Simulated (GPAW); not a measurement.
**A GW run on GeCl2 (2H monolayer) in GPAW, with inputs changed**

Aim: change inputs of a GW run on GeCl2 (2H monolayer) and see what moves.

Calculated with GPAW 26.7.0; PBE and many-body steps on it, plane waves.

## 1. Set-up

The cell holds 3 atoms: 1 Ge and 2 Cl. Cell: a = 3.778 Å, b = 3.778 Å, c = 13.800 Å, α = 90.0°, β = 90.0°, γ = 120.0°. Vacuum lies along c.

As a file:

```cif
data_structure
_symmetry_space_group_name_H-M 'P 1'
_symmetry_Int_Tables_number 1
_cell_length_a 3.7776
_cell_length_b 3.7776
_cell_length_c 13.8000
_cell_angle_alpha 90.000
_cell_angle_beta 90.000
_cell_angle_gamma 120.000
_cell_volume 170.54
loop_
_atom_site_label
_atom_site_type_symbol
_atom_site_fract_x
_atom_site_fract_y
_atom_site_fract_z
_atom_site_occupancy
Ge1 Ge 0.33333 0.66667 0.50000 1
Cl2 Cl 0.66667 0.33333 0.61877 1
Cl3 Cl 0.66667 0.33333 0.38123 1
```

The structure was relaxed with PBE. The runs that relaxed it are not among those shown.

## 2. Base

This step: GPAW 26.7.0; G0W0 on PBE, plane waves, PAW.

G0W0 replaces the xc potential by the self-energy, built once from these orbitals. Only a window of levels is corrected, while the sums run over the empty bands that the input names.

run.py reads:

```python
import json
import numpy as np
from gpaw.mpi import world
from gpaw.response.g0w0 import G0W0

gw = G0W0('full.gpw',
    filename='gw',
    kpts=[0, 2, 6],
    bands=(7, 11),
    ecut=24,
    nbands=45,
    truncation='2D',
    integrate_gamma='sphere',
    q0_correction=True,
    frequencies={'type': 'nonlinear', 'domega0': 0.15, 'omega2': 15.0},
    eta=0.1,
    nblocksmax=True)
gw.calculate()
res = {mode: {k: v for k, v in r.items() if k != 'sigma_eskwn'}
       for mode, r in gw.all_results.items()}

if world.rank == 0:
    with open('result.json', 'w') as f:
        json.dump(res, f, default=lambda x: x.tolist())
```

On the command line:

```bash
$ mpirun -n 8 gpaw python run.py
```

Numbers of over 12 decimals in the logs are rounded to 6 here.

The log of the run:

```text
Using integrator: PointIntegrator
NonLinearFrequencyDescriptor(from 0.000 to 37.613 eV, 124 points)
Nonperiodic BCs:  [False False  True]
Using integrator: PointIntegrator
NonLinearFrequencyDescriptor(from 0.000 to 37.613 eV, 124 points)
Nonperiodic BCs:  [False False  True]
Applying analytical 2D correction to W:
    Evaluating Gamma point contribution to W on a 15x15x1 grid
  ___  _ _ _
 |   || | | |
 | | || | | |
 |__ ||_____|
 |___|

BZ k-points: Symmetries present (total): 12

  [... matrices ...]
81 k-points: 9 x 9 x 1 Monkhorst-Pack grid
12 k-points in the irreducible part of the Brillouin zone
       k-points in crystal coordinates                weights
   0:     0.00000000    0.00000000    0.00000000          1/81
   1:     0.11111111    0.00000000    0.00000000          6/81
   2:     0.22222222   -0.11111111    0.00000000          6/81
   3:     0.22222222    0.00000000    0.00000000          6/81
   4:     0.33333333   -0.11111111    0.00000000         12/81
   5:     0.33333333    0.00000000    0.00000000          6/81
   6:     0.33333333    0.33333333    0.00000000          2/81
   7:     0.44444444   -0.22222222    0.00000000          6/81
   8:     0.44444444   -0.11111111    0.00000000         12/81
   9:     0.44444444    0.00000000    0.00000000          6/81
          ...
  11:     0.44444444    0.44444444    0.00000000          6/81

Distributing spins, k-points and bands (1 x 3 x 4) over 2 processes
Number of blocks: 4

Quasi particle states:
k-points (IBZ indices): [0, 2, 6]
Band range: (7, 11)
  [... matrices ...]
Computational parameters:
Plane wave cut-off: 24 eV
Number of bands: 45
Coulomb cutoff: 2D
Broadening: 0.1 eV

fxc modes: GW
Kernel: RPA
Using full-frequency real axis integration
Summing all q:

Calculating screened Coulomb potential
2D Coulomb truncation
NonLinearFrequencyDescriptor(from 0.000 to 37.613 eV, 124 points)
Removing empty qpoint cache files...

Calculating chi0 body with:
    Ground state adapter containing:
    Number of spins: 1
    Number of kpoints: 81
    Number of irreducible kpoints: 12
    Number of completely occupied states: 9
    Number of partially occupied states: 9
    Occupied states memory: 3.84521484375 M / cpu

    Linear response parametrization:
    q_c: [0.0, 0.0, 0.0]
    Number of frequency points: 124
    Planewave cutoff: 24.0
    Number of bands: 45
    Number of planewaves: 53
    Broadening (eta): 0.1
    comm.size: 8
    kncomm.size: 2
    blockcomm.size: 4

    Memory estimate of potentially large arrays:
        chi0_wGG: 1.328720 M / cpu
Integrating chi0 body.

Symmetries of q_c:
    Direct symmetries (Uq -> q): 12
    Indirect symmetries (TUq -> q): 12
In total 24 allowed symmetries.

  [... matrices ...]
12 groups of equivalent kpoints. 85.185185% reduction.

Integral kind: spectral function
Integrating chi0 head and wings.

Symmetries of q_c:
    Direct symmetries (Uq -> q): 12
    Indirect symmetries (TUq -> q): 12
In total 24 allowed symmetries.

  [... matrices ...]
12 groups of equivalent kpoints. 85.185185% reduction.

Integral kind: spectral function wings

Calculating chi0 body with:
    Ground state adapter containing:
    Number of spins: 1
    Number of kpoints: 81
    Number of irreducible kpoints: 12
    Number of completely occupied states: 9
    Number of partially occupied states: 9
    Occupied states memory: 3.84521484375 M / cpu

[... the further q-points ...]

Results:
f:      Occupation numbers
eps:     KS-eigenvalues [eV]
vxc:     KS vxc [eV]
exx:     Exact exchange [eV]
sigma:   Self-energies [eV]
dsigma:  Self-energy derivatives
Z:       Renormalization factors
qp:      QP-energies [eV]

k-point 0 (0): (0.000, 0.000, 0.000)                GW
band       f     eps     vxc     exx   sigma  dsigma       Z      qp
                                                                   GW
   7   1.000  -4.253 -17.027 -20.891   3.110  -0.356   0.737  -4.809
   8   1.000  -3.851 -16.026 -18.943   2.272  -0.318   0.759  -4.340
   9   0.000   0.175 -12.224  -8.064  -2.399  -0.233   0.811   1.603
  10   0.000   1.037 -13.037  -8.268  -2.572  -0.270   0.787   2.767

k-point 1 (2): (0.222, -0.111, 0.000)                GW
band       f     eps     vxc     exx   sigma  dsigma       Z      qp
                                                                   GW
   7   1.000  -4.415 -16.780 -20.716   3.128  -0.360   0.735  -5.009
   8   1.000  -3.295 -17.125 -19.901   2.294  -0.304   0.767  -3.665
[...]
k-point 2 (6): (0.333, 0.333, 0.000)                GW
band       f     eps     vxc     exx   sigma  dsigma       Z      qp
                                                                   GW
[...]
8   1.000  -3.395 -16.785 -19.601   2.278  -0.306   0.766  -3.807
   9   0.000  -0.280 -13.015  -9.120  -2.057  -0.276   0.784   1.161
  10   0.000   1.733 -14.448  -9.561  -2.612  -0.297   0.771   3.486
```

Elapsed: 66 s, on 8 MPI ranks of Intel Xeon Platinum 8375C at 2.90GHz (Ice Lake), shared host; peak memory 3.1 GiB.

Numbers from this step:

* G0W0 gap on the points computed: 4.826 eV
* least direct G0W0 gap on the computed points: 4.968 eV
* Z at the valence top: 0.7666
* Z at the conduction bottom: 0.7839
* starting gap on the mesh: 3.016 eV
* k of the valence top: 0.2222, -0.1111, 0
* k of the conduction bottom: 0.3333, 0.3333, 0

The gap on the mesh goes from 3.02 eV to 4.83 eV, a correction of +1.81 eV.

## 3. Bands and relbands given together

Edit run.py of step 2 so:

```diff
@@ -9,4 +9,3 @@
     bands=(7, 11),
-    ecut=24,
-    nbands=45,
+    ecut=32,
     truncation='2D',
@@ -16,3 +15,5 @@
     eta=0.1,
-    nblocksmax=True)
+    nblocksmax=True,
+    ecut_extrapolation=False,
+    relbands=(-1, 1))
 gw.calculate()
```

On the command line:

```bash
$ mpirun -n 8 gpaw python run.py
```

The log of the run:

```text
Using integrator: PointIntegrator
NonLinearFrequencyDescriptor(from 0.000 to 45.938 eV, 136 points)
Nonperiodic BCs:  [False False  True]
Using integrator: PointIntegrator
NonLinearFrequencyDescriptor(from 0.000 to 45.938 eV, 136 points)
Nonperiodic BCs:  [False False  True]

--- the script ended with ---
ValueError: Use bands or relbands!
```

Elapsed: 14 s, on 8 MPI ranks; peak memory 1.3 GiB.

The run stopped with an error after 14 s.

The program's words: ValueError: Use bands or relbands!

The fault put into this input: bands and relbands given together.

## 4. Side by side

Times are wall times on 8 MPI ranks of Intel Xeon Platinum 8375C at 2.90GHz (Ice Lake), shared host, good to a factor of about two.

```csv
run,mesh,bands,screening cutoff (eV),DFT gap (eV),gap on the mesh (eV),direct (eV),time
base,9×9×1,45,24,3.016,4.826,4.968,66 s
```

## 5. Summary of results

| Quantity | Value |
| --- | --- |
| base | 4.826 eV |
| known limits | not at the basis limit; no spin-orbit coupling |

What this shows: Bands and cutoff are finite, so the gap is not at the basis limit. The miss can reach some tenths of an eV and take either sign; the mesh is an error of its own. These stock PAW sets were not made for GW; the filled d or f shell of Ge lies in the frozen core, which bears on start and correction. In the G0W0 run levels were corrected at 3 k points alone, so a gap called «on the mesh» is the least over those, and an edge elsewhere would be missed. Mesh or cutoff lie under what a gap needs, so these runs test behaviour and cost; their gaps are not to be quoted. The many-body steps are scalar-relativistic: spin-orbit coupling is not in them.

[Paths, hosts, dates, memory and timing lines, banners, echoed tables and standing remarks are left out of the program output.]

[Logs are printed without paths, hosts, clocks, repeated set-up lines and the standing remarks that a program may print on its own settings, such as how far it seeks lower states.]

[Runs of the session that timed out or met a known fault of the program may be left out.]

[Hosts, paths, dates, database ids (printed as entryN), source tags and the programs' standing remarks are cut or masked in the printed files.]
